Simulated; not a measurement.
# 1T-MnI2 monolayer in a perpendicular field, part 2 of 3

What dipole does a perpendicular field induce in the 1T-MnI2 monolayer, and does the gap follow? A positive field points along +c.

Plane-wave DFT, PBE-D3(BJ), built-in PAW.

So far. Step 2 (Relaxing the slab): The lattice constant a goes from 3.798 to 4.077 Å.

**3. Single point, field 0**

A sawtooth potential applies the field, turning back in the middle of the vacuum. With the dipole correction the typed value is the field outside the slab. The induced dipole is small, so the SCF threshold is tight.

The cell differs from the one that the last finished run ended in (c 37.553 → 21.332 Å).

The input, input.yaml:

```yaml
crystal:
  lattice:
    - [4.0773735014, 0.0, 0.0]
    - [-2.0386867507, 3.5311090329, 0.0]
    - [0.0, 0.0, 21.331778952]
  atoms:
    - { symbol: I, position: [0.6666666667, 0.3333333333, 0.4219057407], spin: 0.11 }
    - { symbol: Mn, position: [0.0, 0.0, 0.5], spin: 4.44 }
    - { symbol: I, position: [0.3333333333, 0.6666666667, 0.5780942593], spin: 0.11 }
magnetization:
  spin_polarized: true
kpoints:
  mp_grid: { grid: [12, 12, 1] }
  band_path:
    path: [[0, 0, 0], [0.5, 0, 0], [0.33333333, 0.33333333, 0], [0, 0, 0]]
    npoints: 16
hamiltonian:
  xc: pbe
  dispersion: d3bj
scf:
  occupations: { method: fermi_dirac, width: 0.02585 }
  convergence: { dr2_threshold: 1.0e-10 }
efield:
  axis: 3
  dipole_correction: true
  ramp_position: 0.97
  ramp_width: 0.06
  amplitude: 0
output:
  dos: { projected: true, e_range: [-6, 5] }
  write_potential: true
  write_density: true
  volumetric_format: npy
  elf: true
```

Command:

```bash
$ dft run input.yaml --threads 2 --pin off --max-ram 3072MiB --backend cpu --events-out ev --progress --plain --runs-dir out
```

Numbers of over 12 decimals in the logs are rounded to 6 here.

Output:

```text
[...]
Crystal: 3 atoms, lattice volume = 307.127 Å³
Basis set: ecut = 420 eV, 5975 PW (Γ)
Bands: 33, of which v1, the nominal top of the filled ones, is band 25 counted from 1 (24 counted from 0)
Symmetry: 6 space group operations
k-points: 19 of 144 (time reversal used)
[...]
Starting moments: Σ|m| = 4.66 μB on 3 of 3 sites
[...]
SCF iter   1: F=—  HF=-18926.118883 eV  |F-HF|=—  |Δ(HF+E_count)|=         —  Δρ=1.52e-2 (↑1.52e-2 ↓5.70e-3)  dr2=4.79e-1  dr2_m=2.24e-1  M=5.000 μB ∫|m|=5.000 μB  β_m=1.00  ethr=9.38e-4  p=0.000 e·Å  D=4.43e-14 V/Å  ΔV_dip=-0.00 eV  dr2_dipole=6.26e-10  V_vac-E_F(+/−)=4.97/4.97 eV  ⟨swp⟩=1.7  Hψ=8940  notcnv=0
[...]
efield: sawtooth ramp at fractional position 0.9700 (set: `efield.ramp_position`, or a place that a band, a saddle search or an elastic batch's reference lends), width 0.0600; the density the first Hamiltonian is built on has a dipole p = 0.000 e·Å; the dipole correction subtracts the counter field D = 4.43e-14 V/Å, which shifts the + side's vacuum level by -0.00 eV against the − side's; the planar-averaged density in the ramp window peaks in size at 9.1e-6 e/Å³
[...]
SCF iter   2: F=—  HF=-18926.375043 eV  |F-HF|=—  |Δ(HF+E_count)|=   2.56e-1  Δρ=4.13e-3 (↑2.75e-3 ↓4.13e-3)  dr2=9.93e-2  dr2_m=2.84e-3  M=5.000 μB ∫|m|=5.001 μB  β_m=0.33  ethr=9.38e-4  p=-0.000 e·Å  D=-4.00e-6 V/Å  ΔV_dip=0.00 eV  dr2_dipole=3.28e-11  V_vac-E_F(+/−)=4.71/4.71 eV  ⟨swp⟩=3.9  Hψ=2216  notcnv=0
density mixer auto → msr1: gapped (density of states about μ 0.23 of a free-electron gas's, 54 screened modes)
SCF iter   3: F=—  HF=-18926.576953 eV  |F-HF|=—  |Δ(HF+E_count)|=   2.02e-1  Δρ=3.46e-3 (↑2.12e-3 ↓3.46e-3)  dr2=3.85e-2  dr2_m=1.13e-2  M=5.000 μB ∫|m|=5.001 μB  β_m=0.66  ethr=2.03e-4  p=-0.000 e·Å  D=-2.70e-6 V/Å  ΔV_dip=0.00 eV  dr2_dipole=6.41e-12  V_vac-E_F(+/−)=4.72/4.72 eV  ⟨swp⟩=3.0  Hψ=1879  notcnv=0  defer=38
[...]
SCF iter  11: F=-18926.735537 eV  HF=-18926.735537 eV  |F-HF|=1.09e-10  |Δ(HF+E_count)|=  1.02e-10  Δρ=7.96e-8 (↑6.74e-8 ↓7.96e-8)  dr2=9.63e-11  dr2_m=4.04e-12  M=5.000 μB ∫|m|=5.001 μB  ethr=1.00e-12  p=0.000 e·Å  D=7.93e-7 V/Å  ΔV_dip=-0.00 eV  dr2_dipole=2.23e-11  V_vac-E_F(+/−)=4.81/4.81 eV  ⟨swp⟩=12.0  Hψ=5648  notcnv=0
SCF 1 converged in 11 iterations: F = -18926.735537 eV  dr2 = 9.63e-11
[...]
the search or the solves at the SCF's close seem to have found levels that the self-consistency loop had missed (the run counts 1). By its estimate they hold under 1e-12 electrons; where the run keeps them, the occupations were computed again with them
[...]
NSCF: frozen V_eff on 49 k-points
efield: sawtooth ramp at fractional position 0.9700 (kept from the solve that this one continues, or follows in the run), width 0.0600; the density the first Hamiltonian is built on has a dipole p = 0.000 e·Å; the dipole correction subtracts the counter field D = 7.93e-7 V/Å, which shifts the + side's vacuum level by -0.00 eV against the − side's; the planar-averaged density in the ramp window peaks in size at 9.2e-6 e/Å³
SCF converged after 11 iterations
Magnetization: 5.0000 μB (27.0000 up, 22.0000 down)
Absolute magnetization: 5.0008 μB (∫|ρ↑−ρ↓|, with the PAW one-centre terms)
[...]
Per-site moments (μB) at R_I (Å): [(0.107806, 1.189606), (4.435069, 1.189606), (0.107806, 1.189606)]
Free energy (F): -18926.735537 eV
[...]
Internal energy: -18926.735537 eV  (E = F + TS)
E sigma→0 (E₀):  -18926.735537 eV
Fermi energy:    -0.830611 eV
Dipole field:    D = -0.000004 V/Å  (p = -0.000007 e·Å, saw-weighted, corrected)
Work function:   Φ+ = 4.8082 eV   Φ− = 4.8081 eV
Levels:          The Fermi level and band energies are counted from a zero that moves with the ramp; work functions are not
[...]
--- Band table (eV; the first three rows and the last of 38) ---
  k-point 0 ↑: bands = [... 21 lower, -3.6717, -3.1708, -2.3311, -2.3311, -1.3300, -1.3300, 1.8443, 2.7169, ... 4 higher]
  k-point 1 ↑: bands = [... 21 lower, -3.7286, -3.1006, -2.5589, -2.3840, -1.5850, -1.3678, 2.0965, 3.0570, ... 4 higher]
  k-point 2 ↑: bands = [... 21 lower, -3.8385, -3.0081, -2.9488, -2.5458, -2.0444, -1.4446, 2.5290, 3.2667, ... 4 higher]
  k-point 18 ↓: bands = [... 21 lower, -3.4719, 0.2318, 0.4051, 0.4051, 0.8789, 0.8789, 3.1904, 4.7067, ... 4 higher]
```

Elapsed: 79 s, on 2 threads of Intel Xeon at 2.50GHz (Skylake/Cascade Lake), shared host; peak memory 0.82 GiB.

Reading the cycles: dr2 is the Hartree energy of the density residual (eV), the measure of convergence; HF is the Harris–Foulkes estimate of the energy, which meets the free energy F at convergence.

Numbers from this step:

```yaml
gap_on_the_k_mesh: 1.013 eV
dipole_along_the_normal: -7.36e-6 e·Å
gap_along_the_path: 1.013 eV
ionisation_energy_upper_face: 5.308 eV
electron_affinity_upper_face: 4.294 eV
gap_the_smaller_of_path_and_mesh: 1.013 eV
```

Running mean over a fixed 2.5 Å (it still follows the layers) of the planar mean; the ramp of the sawtooth is left out. Electron's electrostatic potential energy less the Fermi level against z:

```
z (Å)  electron's electrostatic potential energy less the Fermi level (eV)
  3.0                                                                 4.81
  3.5                                                                 4.81
  4.0                                                                 4.81
  4.5                                                                 4.81
  5.0                                                                 4.81
  5.5                                                                 4.80
  6.0                                                                 4.76
  6.5                                                                 4.62
  7.0                                                                 3.99
  7.5                                                                 2.72
  8.0                                                                 1.40
  8.5                                                               -0.125
  9.0                                                                -1.65
  9.5                                                                -3.19
 10.0                                                                -3.90
 10.5                                                                -4.16
 11.0                                                                -4.09
 11.5                                                                -3.75
 12.0                                                                -2.74
 12.5                                                                -1.11
 13.0                                                                0.391
 13.5                                                                 1.85
 14.0                                                                 3.16
 14.5                                                                 4.30
 15.0                                                                 4.69
 15.5                                                                 4.78
 16.0                                                                 4.80
 16.5                                                                 4.81
 17.0                                                                 4.81
 17.5                                                                 4.81
 18.0                                                                 4.81
```

The density of states has structure finer than the step of the table below, so its rows give means over 0.25 eV, whole bins alone (the curve runs from -6 to 2.49 eV). Peaks (eV: height): total -4.540: 17.8, -3.960: 13.2, -3.850: 9.82, -2.940: 9.38, -2.550: 9.46, 1.220: 14.8, 1.310: 13.5; up -4.540: 16.4, -3.960: 12.5, -3.850: 9.10, -3.020: 5.99, -2.940: 6.86, -1.180: 5.42, -0.930: 5.81; down -4.320: 5.53, -2.750: 4.91, -2.550: 6.00, 0.840: 4.37, 1.220: 14.8, 1.310: 13.5, 1.580: 6.84.

Table of density of states by energy, zero at the Fermi level of the run, which the smearing sets inside the gap; means over each step; values in states/eV a cell:

```
energy (eV)  total     up     down
      -5.75      0      0        0
      -5.50  0.357  0.357        0
      -5.25   1.04   1.04        0
      -5.00   1.88   1.51    0.368
      -4.75   2.22   1.09     1.13
      -4.50   5.38   3.75     1.63
      -4.25   3.38   1.05     2.34
      -4.00   6.69   5.58     1.11
      -3.75   3.68   3.00    0.680
      -3.50   2.23   1.53    0.706
      -3.25   5.31   3.31     2.01
      -3.00   6.89   4.87     2.02
      -2.75   5.58   2.63     2.95
      -2.50   7.13   2.81     4.32
      -2.25   4.59   2.31     2.28
      -2.00   2.35  0.980     1.37
      -1.75   1.08  0.569    0.514
      -1.50  0.500  0.174    0.326
      -1.25   2.68   2.67  0.00502
      -1.00   3.00   3.00        0
      -0.75   2.05   2.05        0
      -0.50  0.281  0.281        0
      -0.25      0      0        0
       0.00      0      0        0
       0.25      0      0        0
       0.50  0.504      0    0.504
       0.75   2.37      0     2.37
       1.00   2.21      0     2.21
       1.25   6.81      0     6.81
       1.50   1.39      0     1.39
       1.75   4.85      0     4.85
       2.00   1.63      0     1.63
       2.25  0.250  0.250        0
```

Projected DOS per atom over height of the atomic layer and energy from the Fermi level. Layers: I Mn I from below.

Ten even steps from '_' (0.00 states/eV) to '@' (4.76 states/eV), each cell a mean:
```
______
__==__
__==__
__@@__
__==__
______
______
______
......
..::..
______
..__..
==::==
======
--##--
..::..
::**::
::..::
::..::
......
______
______
```
Columns: height of the atomic layer (Å) from 9 to 12.3; rows upwards: energy from the Fermi level (eV) from -5.96 to 2.5.

Projected DOS per atom, spin up over height of the atomic layer and energy from the Fermi level. Layers: I Mn I from below.

Ten even steps from '_' (0.00 states/eV) to '@' (3.22 states/eV), each cell a mean:
```
______
______
______
______
______
______
______
______
::::::
::--::
______
..__..
::::::
..++..
..@@..
..--..
--%%--
__..__
::..::
......
______
______
```
Columns: height of the atomic layer (Å) from 9 to 12.3; rows upwards: energy from the Fermi level (eV) from -5.96 to 2.5.

Projected DOS per atom, spin down over height of the atomic layer and energy from the Fermi level. Layers: I Mn I from below.

Ten even steps from '_' (0.00 states/eV) to '@' (4.76 states/eV), each cell a mean:
```
______
__==__
__==__
__@@__
__==__
______
______
______
______
______
______
..__..
::__::
--__--
::__::
______
______
::__::
..__..
______
______
______
```
Columns: height of the atomic layer (Å) from 9 to 12.3; rows upwards: energy from the Fermi level (eV) from -5.96 to 2.5.

Deep bands are left out, so band numbers here count from the lowest band kept and differ from the log's. Electronic bands along the path, in eV, zero at the Fermi level of the run, which the smearing sets inside the gap; # counts the bands kept:

```
  point  up #8  up #9  up #10  up #11  down #5  down #7  down #8  down #9
      Γ  -1.50  -1.50   -0.50   -0.50    -1.36     0.83     0.83     0.95
halfway  -2.30  -1.97   -1.32   -0.68    -2.11     0.69     1.17     1.27
      M  -2.82  -2.72   -0.93   -0.74    -2.53     0.51     1.23     1.29
halfway  -2.75  -2.59   -1.15   -0.98    -2.72     0.84     1.23     1.26
      K  -2.64  -2.64   -1.19   -1.19    -2.64     1.06     1.24     1.24
halfway  -2.44  -2.07   -1.15   -1.02    -2.26     0.92     1.03     1.31
      Γ  -1.50  -1.50   -0.50   -0.50    -1.36     0.83     0.83     0.95
```

Spin density in the ca plane at fractional y = 0.000, with atoms of Mn within 0.2 Å of it.

Ten even steps from '0' (0.0 e/Å³) to '9' (7.1 e/Å³), each cell a mean:
```
00000000000000000000000264100000000000000000
00000000000000000000000011000000000000000000
00000000000000000000000000000000000000000000
00000000000000000000000000000000000000000000
00000000000000000000000000000000000000000000
00000000000000000000000000000000000000000000
00000000000000000000000000000000000000000000
00000000000000000000000000000000000000000000
00000000000000000000000000000000000000000000
00000000000000000000000132000000000000000000
00000000000000000000000397100000000000000000
```
Columns run along c (16.0 Å, from fractional 0.09 to 0.84 of the cell), rows up along a (4.1 Å). Atoms in or near the plane, at fractional coordinates: Mn at (0.50, 0.00).

Electrostatic potential energy in the ca plane at fractional y = 0.000, with atoms of Mn within 0.2 Å of it. With pseudopotentials it is smooth inside the atoms' cores, unlike the true potential.

Values in eV, 6 rows by 16 columns, each cell a mean:
```
  4   4   4   4   4   4   3   0 -21 -21   0   3   4   4   4   4
  4   4   4   4   4   4   2   0  -4  -4   0   2   4   4   4   4
  4   4   4   4   4   4   0  -4   1   1  -4   0   4   4   4   4
  4   4   4   4   4   4   1  -3   0   0  -3   1   4   4   4   4
  4   4   4   4   4   4   3   1  -9  -9   1   3   4   4   4   4
  4   4   4   4   4   4   3   0 -23 -23   0   3   4   4   4   4
```
Columns run along c (16.0 Å, from fractional 0.09 to 0.84 of the cell; values clipped at the 3rd and 97th percentile), rows up along a (4.1 Å). Atoms in or near the plane, at fractional coordinates: Mn at (0.50, 0.00).

Valence density in the ca plane at fractional y = 0.000, with atoms of Mn within 0.2 Å of it. It is the smooth field of the valence electrons, not physical close to the nuclei.

Ten steps, logarithmic in the rise over the least value, from '0' (0 e/Å³) to '9' (23 e/Å³), each cell a mean:
```
00000000000000000000013798510000000000000000
00000000000000000000011455210000000000000000
00000000000000000000111111111100000000000000
00000000000000000011111000111110000000000000
00000000000000000011211000111211000000000000
00000000000000000011211000112211000000000000
00000000000000000011111000111111000000000000
00000000000000000001111111111110000000000000
00000000000000000000011233110000000000000000
00000000000000000000012677410000000000000000
00000000000000000000013899610000000000000000
```
Columns run along c (16.0 Å, from fractional 0.09 to 0.84 of the cell), rows up along a (4.1 Å). Atoms in or near the plane, at fractional coordinates: Mn at (0.50, 0.00).

The gap is 1.01 eV, with the valence edge 5.31 eV and the conduction edge 4.29 eV under the upper vacuum level. Spin-orbit coupling, left out in this run, matters for the bands of elements this heavy.

**4. Single point, field 0.1 V/Å**

input.yaml: that of step 3 with these lines changed.

```diff
@@ -25,7 +25,6 @@
   dipole_correction: true
-  ramp_position: 0.97
-  ramp_width: 0.06
-  amplitude: 0
+  ramp_position: 0.9297
+  ramp_width: 0.1406
+  amplitude: 0.1
 output:
-  dos: { projected: true, e_range: [-6, 5] }
   write_potential: true
@@ -33,2 +32 @@
   volumetric_format: npy
-  elf: true
```

Output:

```text
[...]
Crystal: 3 atoms, lattice volume = 307.127 Å³
Basis set: ecut = 420 eV, 5975 PW (Γ)
Bands: 33, of which v1, the nominal top of the filled ones, is band 25 counted from 1 (24 counted from 0)
Symmetry: 6 space group operations
k-points: 19 of 144 (time reversal used)
[...]
Starting moments: Σ|m| = 4.66 μB on 3 of 3 sites
[...]
k-point 1 ↑: bands = [... 21 lower, -3.7292, -3.1009, -2.5595, -2.3847, -1.5852, -1.3680, 2.0905, 3.0558, ... 4 higher]
  k-point 2 ↑: bands = [... 21 lower, -3.8391, -3.0088, -2.9491, -2.5465, -2.0446, -1.4449, 2.5235, 3.2418, ... 4 higher]
  k-point 18 ↓: bands = [... 21 lower, -3.4567, 0.2313, 0.4039, 0.4054, 0.8760, 0.8809, 3.1894, 4.6925, ... 4 higher]
[key lines of the parts left out:]
SCF converged after 15 iterations
Magnetization: 5.0000 μB (27.0000 up, 22.0000 down)
Free energy (F): -18926.737689 eV
Fermi energy:    -0.830966 eV
Dipole field:    D = 0.025364 V/Å  (p = 0.043050 e·Å, saw-weighted, corrected)
```

The job ended after 86 s (2 threads; peak memory 0.81 GiB).

The dipole is 0.0430 e·Å, and the gap 1.013 eV.

[end of part 2 of 3]

[Logs are printed without paths, hosts, clocks, repeated set-up lines and the standing remarks that a program may print on its own settings, such as how far it seeks lower states.]

[Hosts, paths, dates, database ids (printed as entryN), source tags and the programs' standing remarks are cut or masked in the printed files.]

[Maps of the electrostatic potential energy from the program leave out the sawtooth potential of an applied field or a dipole correction, so their vacuum need not be flat; planar profiles and work functions include it.]

[The density of states shown here was stored with 400 of the rows of the run's finer table, so its peaks can read low, often by over a quarter, or be missed, and its means over a window can be off by a tenth or more.]
